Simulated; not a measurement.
**The 2H-WSeTe bilayer (2H stacking) under a gate**

Aim: charge, voltage and capacitance of the 2H-WSeTe bilayer (2H stacking) in a field-effect set-up.

Method: plane-wave DFT, PBE-D3(BJ), built-in PAW.

This is a report of a sequence of runs, with most program output left out.

## (1) The starting structure

The cell holds 6 atoms: 2 Te, 2 W and 2 Se. Its edges and angles: a = 3.435 Å, b = 3.435 Å, c = 52.815 Å, α = 90.0°, β = 90.0°, γ = 120.0°. Regions: layer 1: 2H-WSeTe, 3 atoms (1 Te, 1 W and 1 Se); layer 2: 2H-WSeTe, 3 atoms (1 Te, 1 W and 1 Se). Vacuum lies along c.

## (2) Relaxing the slab

The starting cell is a guess, so the in-plane lattice and the atoms are relaxed first, with the slab cut off from its images along the normal.

The input, input.yaml:

```yaml
crystal:
  lattice:
    - [3.435, 0.0, 0.0]
    - [-1.7175, 2.974797262, 0.0]
    - [0.0, 0.0, 52.81509351]
  atoms:
    - { symbol: Te, position: [0.3333333333, 0.6666666667, 0.3966669111] }
    - { symbol: W, position: [0.0, 0.0, 0.4356317798] }
    - { symbol: Se, position: [0.3333333333, 0.6666666667, 0.4697056297] }
    - { symbol: Te, position: [0.0, 0.0, 0.5302943703] }
    - { symbol: W, position: [0.3333333333, 0.6666666667, 0.5692592391] }
    - { symbol: Se, position: [0.0, 0.0, 0.6033330889] }
  periodic: [true, true, false]
kpoints:
  mp_grid: { grid: [12, 12, 1] }
hamiltonian:
  xc: pbe
  dispersion: d3bj
scf:
  occupations: { method: fermi_dirac, width: 0.05 }
  convergence: { dr2_threshold: 1.0e-09 }
relax:
  f_tol: 0.004
  max_steps: 90
  cell: {}
output:
  write_potential: true
  write_density: true
  volumetric_format: npy
```

Started as:

```console
$ dft run input.yaml --threads 4 --pin off --max-ram 16384MiB --backend cpu --events-out ev --progress --plain --runs-dir out
```

The job ended after 2.7 min (4 threads of Arm Neoverse V1, shared host; peak memory 1.2 GiB; 11 min of CPU time).

The steps of the relaxation:

```tsv
step	energy less that of the first step (eV)	largest force component (eV/Å)	volume (Å³)
1	0.0000	2.3602	539.69
2	-0.9124	0.3911	530.15
3	-0.9610	0.0872	523.17
4	-0.9609	0.0451	526.02
5	-0.9647	0.0054	526.03
6	-0.9647	0.0059	526.23
7	-0.9647	0.0001	526.12
8*	-0.9640	0.0001	526.12
```

Relaxation steps marked * repeat the geometry before them on a plane-wave basis chosen anew for their cell, so energy and pressure can jump there.

Forces are held to the 6 operations that the run works with; a distortion that breaks them can't arise in this run.

```tsv
cell as run	before	after	change
a (Å)	3.435	3.392	-1.3 %
b (Å)	3.435	3.392	-1.3 %
```

The atoms that moved most (Å, along periodic axes as changes of fractional coordinates times the final cell, across vacuum about the mean position):

```tsv
atom	dx	dy	dz	length
Te1	0.000	0.000	0.384	0.384
Se6	0.000	0.000	-0.380	0.380
W5	0.000	0.000	-0.213	0.213
W2	0.000	0.000	0.207	0.207
Se3	0.000	0.000	0.040	0.040
Te4	0.000	0.000	-0.037	0.037
```

The relaxed structure:

```cif
data_structure
_symmetry_space_group_name_H-M 'P 1'
_symmetry_Int_Tables_number 1
_cell_length_a 3.3915
_cell_length_b 3.3915
_cell_length_c 52.8151
_cell_angle_alpha 90.000
_cell_angle_beta 90.000
_cell_angle_gamma 120.000
_cell_volume 526.12
loop_
_atom_site_label
_atom_site_type_symbol
_atom_site_fract_x
_atom_site_fract_y
_atom_site_fract_z
_atom_site_occupancy
Te1 Te 0.33333 0.66667 0.40393 1
W2 W 0.00000 0.00000 0.43955 1
Se3 Se 0.33333 0.66667 0.47046 1
Te4 Te 0.00000 0.00000 0.52958 1
W5 W 0.33333 0.66667 0.56523 1
Se6 Se 0.00000 0.00000 0.59614 1
```

The lattice constant a goes from 3.435 to 3.392 Å.

## (3) Gated layer, added electrons 0, start network

The slab is cut off from its images along the normal. A charged sheet stands for each gate, the layer takes the opposite charge, and a barrier ahead of the sheet keeps electrons from leaking to it. The uncharged case sets the zero; a dense mesh is needed because few carriers fill a small part of the zone.

The cell differs from the one that the last finished run ended in (c 52.815 → 51.052 Å).

The input, input.yaml:

```yaml
crystal:
  lattice:
    - [3.3915398109, 0.0, 0.0]
    - [-1.6957699055, 2.9371596342, 0.0]
    - [0.0, 0.0, 51.0517989722]
  atoms:
    - { symbol: Te, position: [0.3333333333, 0.6666666667, 0.4005735432] }
    - { symbol: W, position: [0.0, 0.0, 0.4374206341] }
    - { symbol: Se, position: [0.3333333333, 0.6666666667, 0.4693975058] }
    - { symbol: Te, position: [0.0, 0.0, 0.5305688059] }
    - { symbol: W, position: [0.3333333333, 0.6666666667, 0.5674488132] }
    - { symbol: Se, position: [0.0, 0.0, 0.5994264568] }
  periodic: [true, true, false]
  symmetry: { detect: true }
kpoints:
  mp_grid: { grid: [48, 48, 1] }
  band_path:
    path: [[0, 0, 0], [0.5, 0, 0], [0.33333333, 0.33333333, 0], [0, 0, 0]]
    npoints: 16
hamiltonian:
  xc: pbe
  dispersion: d3bj
scf:
  occupations: { method: fermi_dirac, width: 0.02585 }
  convergence: { dr2_threshold: 1.0e-10 }
output:
  forces: true
  eigenvalues: true
  dos: { projected: true, e_range: [-3, 3], de: 0.01 }
  write_potential: true
  write_density: true
  volumetric_format: npy
  elf: true
external_charges:
  - { charge: 0, barrier: 10, axis: 3, height: 34.102, sigma: 0.25 }
```

It took 7.4 min on 4 threads; peak memory 3.8 GiB.

Numbers from this step:

* gap along the path: 0.8381 eV
* smallest direct gap along the path: 0.9418 eV
* gap, the smaller of path and mesh: 0.8381 eV
* potential beyond the upper barrier and gate, less the barrier, from the Fermi level: 4.827 eV

Running mean over a fixed 2.7 Å (it still follows the layers) of the planar mean; beyond a gate it holds the 10 eV model barrier. Electron's electrostatic potential energy less the Fermi level against z:

```tsv
z (Å)	electron's electrostatic potential energy less the Fermi level (eV)
4	3.59
5	3.59
6	3.59
7	3.59
8	3.59
9	3.59
10	3.59
11	3.59
12	3.59
13	3.59
14	3.59
15	3.59
16	3.59
17	3.57
18	3.17
19	0.666
20	-2.10
21	-6.54
22	-9.46
23	-9.40
24	-4.44
25	-1.03
26	-0.229
27	-2.84
28	-7.32
29	-9.10
30	-7.75
31	-1.80
32	2.03
33	5.55
34	9.44
35	13.1
36	14.8
37	14.8
38	14.8
39	14.8
40	14.8
41	14.8
42	14.8
43	14.8
44	14.8
45	14.8
46	14.8
47	14.8
```

The density of states has structure finer than the step of the table below, so its rows give means over 0.1 eV, whole bins alone (the curve runs from -3 to 2.41 eV). Peaks (eV: height): -2.43: 16.4, -2.38: 10.8, -0.88: 9.79, 1.26: 9.71, 1.38: 10.6, 1.86: 11.4, 2.04: 13.7.

Table of density of states by energy, zero at the Fermi level of the run, which the smearing sets inside the gap; means over each step:

```tsv
energy (eV)	density of states (states/eV a cell)
-2.9	5.56
-2.8	4.52
-2.7	4.16
-2.6	4.22
-2.5	6.06
-2.4	10.2
-2.3	4.85
-2.2	4.26
-2.1	5.31
-2.0	5.64
-1.9	5.03
-1.8	3.61
-1.7	3.29
-1.6	3.64
-1.5	7.68
-1.4	6.91
-1.3	3.82
-1.2	2.74
-1.1	2.25
-1.0	2.82
-0.9	6.49
-0.8	4.63
-0.7	3.03
-0.6	1.80
-0.5	1.21
-0.4	0.202
-0.3	0
-0.2	0
-0.1	0
0.0	0
0.1	0
0.2	0
0.3	0
0.4	0.270
0.5	1.53
0.6	2.17
0.7	3.01
0.8	3.65
0.9	2.34
1.0	1.98
1.1	3.39
1.2	5.52
1.3	8.18
1.4	9.20
1.5	7.10
1.6	3.53
1.7	3.26
1.8	6.83
1.9	9.77
2.0	7.54
2.1	5.77
2.2	4.73
2.3	6.91
```

Projected DOS per atom over height of the atomic layer and energy from the Fermi level. Layers: Te W Se Te W Se from below.

Values in states/eV, 22 rows by 6 columns, each cell a mean:
```
0.34 1.22 0.50 0.71 2.20 0.83
0.29 0.81 0.37 0.55 2.93 0.79
0.39 1.64 1.02 0.50 3.06 0.56
0.51 2.14 0.56 0.25 1.00 0.14
0.86 3.93 0.67 0.51 1.64 0.26
0.38 1.42 0.19 0.23 0.69 0.10
0.57 1.88 0.27 0.05 0.12 0.02
0.41 1.22 0.19 0.05 0.12 0.02
0.04 0.09 0.02 0.01 0.01 0.00
0.00 0.00 0.00 0.00 0.00 0.00
0.00 0.00 0.00 0.00 0.00 0.00
0.00 0.03 0.02 0.05 0.31 0.03
0.01 0.06 0.03 0.35 1.56 0.39
0.02 0.25 0.15 1.00 2.41 1.10
0.15 0.92 0.21 0.33 0.67 0.24
0.86 2.37 0.86 0.55 1.31 0.30
0.36 0.86 0.35 0.74 1.08 0.39
0.46 1.24 0.23 1.05 0.74 0.90
0.78 1.27 0.33 0.99 0.58 0.75
1.01 1.01 0.65 1.57 1.62 1.50
0.99 0.68 0.79 0.42 0.77 0.59
1.62 1.11 1.29 0.52 0.88 0.70
```
Columns: height of the atomic layer (Å) from 20.4 to 30.6 (not evenly spaced); rows upwards: energy from the Fermi level (eV) from -2.98 to 2.42.

Electronic bands along the path, in eV, zero at the Fermi level of the run, which the smearing sets inside the gap:

```tsv
point	band 43	band 44	band 45	band 46	band 47	band 48	band 49	band 50
Γ	-1.16	-1.16	-0.96	-0.45	1.91	1.91	2.55	2.55
halfway	-1.99	-1.68	-1.41	-1.19	0.78	1.38	1.44	2.02
M	-1.93	-1.50	-1.31	-0.88	1.26	1.33	1.84	2.00
halfway	-2.86	-2.38	-1.24	-0.64	1.00	1.54	1.68	1.91
K	-3.02	-2.46	-0.99	-0.41	0.53	1.11	1.26	2.09
halfway	-2.14	-1.68	-1.46	-0.87	0.49	1.07	1.31	1.73
Γ	-1.16	-1.16	-0.96	-0.45	1.91	1.91	2.55	2.55
```

ELF in the ca plane at fractional y = 0.667, with atoms of Te and Se and W within 0.2 Å of it. It is the smooth field of the valence electrons, not physical close to the nuclei.

Ten even steps from '0' (0.00) to '9' (0.86), each cell a mean:
```
00000000000123444322322343210367655653335778
00000000000012333212321221100377655654346778
00000000002455556532223566520257656642224777
00000000136887545652236888872124556434543465
00000001368985213553257767995101244357774332
00000001479973001442257524997100123366166221
00000001479974102453257635996101233367475232
00000000257986434653247888984013455336763344
00000000024677656642235788741146666532323676
```
Columns run along c (16.0 Å, from fractional 0.30 to 0.61 of the cell), rows up along a (3.4 Å). Atoms in or near the plane, at fractional coordinates: Te at (0.40, 0.33), Se at (0.47, 0.33), W at (0.57, 0.33).

Electrostatic potential energy in the ca plane at fractional y = 0.667, with atoms of Te and Se and W within 0.2 Å of it. With pseudopotentials it is smooth inside the atoms' cores, unlike the true potential.

Ten even steps from '0' (-44 eV) to '9' (-1 eV), each cell a mean:
```
99999999999999888876568999999997656899898877
99999999999999999876568999999997556899999877
99999999999998778887678888999998767888788888
99999999999986555788888655799999888863247899
99999999999965897588986455579999998730003799
99999999999857999579985577579999999610001799
99999999999966998479985566479999999710002799
99999999999975675688887444589999988851015899
99999999999997656887778777899998778886668888
```
Columns run along c (16.0 Å, from fractional 0.30 to 0.61 of the cell; values clipped at the 3rd and 97th percentile), rows up along a (3.4 Å). Atoms in or near the plane, at fractional coordinates: Te at (0.40, 0.33), Se at (0.47, 0.33), W at (0.57, 0.33).

Valence density in the ca plane at fractional y = 0.667, with atoms of Te and Se and W within 0.2 Å of it. It is the smooth field of the valence electrons, not physical close to the nuclei.

Ten steps, logarithmic in the rise over the least value, from '0' (0 e/Å³) to '9' (28 e/Å³), each cell a mean:
```
00000000000000111112221110000001222111111122
00000000000000011112221110000011222111111122
00000000000001111111211111000001121111111111
00000000000012332211112233210000111123432111
00000000000124665211112576310000011235653110
00000000000125886311113799521000001246664210
00000000000125776311113698421000011246664210
00000000000013453211112344210000111134542111
00000000000001222111111221100001111112221111
```
Columns run along c (16.0 Å, from fractional 0.30 to 0.61 of the cell), rows up along a (3.4 Å). Atoms in or near the plane, at fractional coordinates: Te at (0.40, 0.33), Se at (0.47, 0.33), W at (0.57, 0.33).

The gap, the smaller of path and mesh, is 0.838 eV.

## (4) Gated layer, added electrons 1×10¹³ per cm², start atoms

input.yaml, the sections that differ from step 3:

```yaml
total_charge: -0.009961
kpoints:
  mp_grid: { grid: [48, 48, 1] }
output:
  forces: true
  eigenvalues: true
  write_potential: true
  write_density: true
  volumetric_format: npy
external_charges:
  - { charge: 0, barrier: 10, axis: 3, height: 34.102, sigma: 0.25 }
  - { charge: 0.009961, axis: 3, height: 35.602, sigma: 0.5 }
# crystal, hamiltonian, scf: as in step 3
```

Elapsed: 9 min, on 4 threads; peak memory 3.8 GiB.

Numbers from this step:

- energy at zero smearing: -45671.9790 eV
- potential beyond the upper barrier and gate, less the barrier, from the Fermi level: 3.630 eV

Against the uncharged case this takes +1.20 V.

## (5) Gated layer, added electrons 3×10¹³ per cm², start atoms

Edit input.yaml of step 4 so:

```diff
@@ -14,3 +14,3 @@
   symmetry: { detect: true }
-total_charge: -0.009961
+total_charge: -0.029884
 kpoints:
@@ -31,2 +31,2 @@
   - { charge: 0, barrier: 10, axis: 3, height: 34.102, sigma: 0.25 }
-  - { charge: 0.009961, axis: 3, height: 35.602, sigma: 0.5 }
+  - { charge: 0.029884, axis: 3, height: 35.602, sigma: 0.5 }
```

It took 6.6 min on 4 threads; peak memory 3.8 GiB; 26 min of CPU time.

Against the uncharged case this takes +2.78 V.

## (6) Gated layer, added electrons 6×10¹³ per cm², start atoms

Edit input.yaml of step 5 so:

```diff
@@ -14,3 +14,3 @@
   symmetry: { detect: true }
-total_charge: -0.029884
+total_charge: -0.059769
 kpoints:
@@ -31,2 +31,2 @@
   - { charge: 0, barrier: 10, axis: 3, height: 34.102, sigma: 0.25 }
-  - { charge: 0.029884, axis: 3, height: 35.602, sigma: 0.5 }
+  - { charge: 0.059769, axis: 3, height: 35.602, sigma: 0.5 }
```

Wall time 5.2 min (4 threads); peak memory 3.8 GiB; 21 min of CPU time.

Against the uncharged case this takes +5.00 V.

## (7) Gated layer, added electrons 10×10¹³ per cm², start atoms

Edit input.yaml of step 6 so:

```diff
@@ -14,3 +14,3 @@
   symmetry: { detect: true }
-total_charge: -0.059769
+total_charge: -0.099615
 kpoints:
@@ -31,2 +31,2 @@
   - { charge: 0, barrier: 10, axis: 3, height: 34.102, sigma: 0.25 }
-  - { charge: 0.059769, axis: 3, height: 35.602, sigma: 0.5 }
+  - { charge: 0.099615, axis: 3, height: 35.602, sigma: 0.5 }
```

Elapsed: 4.9 min, on 4 threads; peak memory 3.8 GiB; 20 min of CPU time.

Running mean over a fixed 2.7 Å (it still follows the layers) of the planar mean; beyond a gate it holds the 10 eV model barrier. The electron's electrostatic potential energy less the Fermi level by z:

z (Å), electron's electrostatic potential energy less the Fermi level (eV) and a bar from the least value:
```
        4        3.3 #######################
        5        3.3 #######################
        6        3.3 #######################
        7        3.3 #######################
        8        3.3 #######################
        9        3.3 #######################
       10        3.3 #######################
       11        3.3 #######################
       12        3.3 #######################
       13        3.3 #######################
       14        3.3 #######################
       15        3.3 #######################
       16        3.3 #######################
       17        3.3 #######################
       18        2.9 ######################
       19        0.4 ##################
       20       -2.4 #############
       21       -6.8 #####
       22       -9.8 
       23       -9.7 
       24       -4.8 #########
       25       -1.5 ###############
       26       -0.9 ################
       27       -3.6 ###########
       28       -8.2 ###
       29      -10.0 
       30       -8.7 ##
       31       -3.0 ############
       32        0.1 #################
       33        2.3 #####################
       34        4.6 #########################
       35        6.7 #############################
       36        7.4 ##############################
       37        7.1 #############################
       38        7.1 #############################
       39        7.1 #############################
       40        7.1 #############################
       41        7.1 #############################
       42        7.1 #############################
       43        7.1 #############################
       44        7.1 #############################
       45        7.1 #############################
       46        7.1 #############################
       47        7.1 #############################
```

Against the uncharged case this takes +7.77 V.

## (8) Gated layer, added electrons -1×10¹³ per cm², start atoms

Edit input.yaml of step 7 so:

```diff
@@ -14,3 +14,3 @@
   symmetry: { detect: true }
-total_charge: -0.099615
+total_charge: 0.009961
 kpoints:
@@ -31,2 +31,2 @@
   - { charge: 0, barrier: 10, axis: 3, height: 34.102, sigma: 0.25 }
-  - { charge: 0.099615, axis: 3, height: 35.602, sigma: 0.5 }
+  - { charge: -0.009961, axis: 3, height: 35.602, sigma: 0.5 }
```

Run time: 9.3 min. Hardware: 4 threads; peak memory 3.8 GiB; 37 min of CPU time.

Against the uncharged case this takes -1.11 V.

## (9) Gated layer, added electrons -3×10¹³ per cm², start atoms

Edit input.yaml of step 8 so:

```diff
@@ -14,3 +14,3 @@
   symmetry: { detect: true }
-total_charge: 0.009961
+total_charge: 0.029884
 kpoints:
@@ -31,2 +31,2 @@
   - { charge: 0, barrier: 10, axis: 3, height: 34.102, sigma: 0.25 }
-  - { charge: -0.009961, axis: 3, height: 35.602, sigma: 0.5 }
+  - { charge: -0.029884, axis: 3, height: 35.602, sigma: 0.5 }
```

Elapsed: 8.7 min, on 4 threads; peak memory 3.8 GiB.

Against the uncharged case this takes -2.58 V.

## (10) Gated layer, added electrons -6×10¹³ per cm²

input.yaml, the sections that differ from step 9:

```yaml
total_charge: 0.059769
kpoints:
  mp_grid: { grid: [48, 48, 1] }
  band_path:
    path: [[0, 0, 0], [0.5, 0, 0], [0.33333333, 0.33333333, 0], [0, 0, 0]]
    npoints: 16
output:
  forces: true
  eigenvalues: true
  dos: { projected: true, e_range: [-3, 3], de: 0.01 }
  write_potential: true
  write_density: true
  volumetric_format: npy
  elf: true
external_charges:
  - { charge: 0, barrier: 10, axis: 3, height: 34.102, sigma: 0.25 }
  - { charge: -0.059769, axis: 3, height: 35.602, sigma: 0.5 }
# crystal, hamiltonian, scf: as in step 9
```

Run time: 9.6 min. Hardware: 4 threads; peak memory 3.8 GiB; 38 min of CPU time.

The density of states has structure finer than the step of the table below, so its rows give means over 0.1 eV, whole bins alone (the curve runs from -3 to 1.99 eV). Peaks (eV: height): -2.64: 8.21, -2.59: 11.0, -1.95: 14.0, -1.06: 11.4, -0.38: 13.2, 1.66: 9.38, 1.84: 10.4.

Density of states against energy, zero at the Fermi level; means over each step:

energy (eV), density of states (states/eV a cell) and a bar:
```
     -2.9        4.2 ##############
     -2.8        4.2 ##############
     -2.7        5.3 ##################
     -2.6        8.7 ##############################
     -2.5        6.1 #####################
     -2.4        4.8 ################
     -2.3        4.2 ##############
     -2.2        4.2 ##############
     -2.1        4.8 ################
     -2.0        6.7 #######################
     -1.9        8.0 ###########################
     -1.8        4.8 ################
     -1.7        5.3 ##################
     -1.6        5.3 ##################
     -1.5        4.5 ###############
     -1.4        4.9 #################
     -1.3        3.6 ############
     -1.2        3.5 ############
     -1.1        7.3 #########################
     -1.0        7.7 ##########################
     -0.9        4.5 ###############
     -0.8        2.6 #########
     -0.7        2.0 #######
     -0.6        1.8 ######
     -0.5        2.6 #########
     -0.4        7.0 ########################
     -0.3        4.1 ##############
     -0.2        3.0 ##########
     -0.1        1.8 ######
      0.0        1.2 ####
      0.1        0.0 
      0.2        0.0 
      0.3        0.0 
      0.4        0.0 
      0.5        0.0 
      0.6        0.0 
      0.7        0.0 
      0.8        0.2 #
      0.9        1.6 #####
      1.0        2.2 #######
      1.1        3.0 ##########
      1.2        3.8 #############
      1.3        2.4 ########
      1.4        1.8 ######
      1.5        2.5 #########
      1.6        5.2 ##################
      1.7        8.2 ############################
      1.8        8.8 ##############################
      1.9        8.0 ###########################
```

Against the uncharged case this takes -4.76 V.

(Part 1 of 2 ends here.)

[Logs are printed without paths, hosts, clocks, repeated set-up lines and the standing remarks that a program may print on its own settings, such as how far it seeks lower states.]

[Hosts, paths, dates, database ids (printed as entryN), source tags and the programs' standing remarks are cut or masked in the printed files.]

[Maps of the electrostatic potential energy from the program leave out the sawtooth potential of an applied field or a dipole correction, so their vacuum need not be flat; planar profiles and work functions include it.]

[The density of states shown here was stored with 400 of the rows of the run's finer table, so its peaks can read low, often by over a quarter, or be missed, and its means over a window can be off by a tenth or more.]
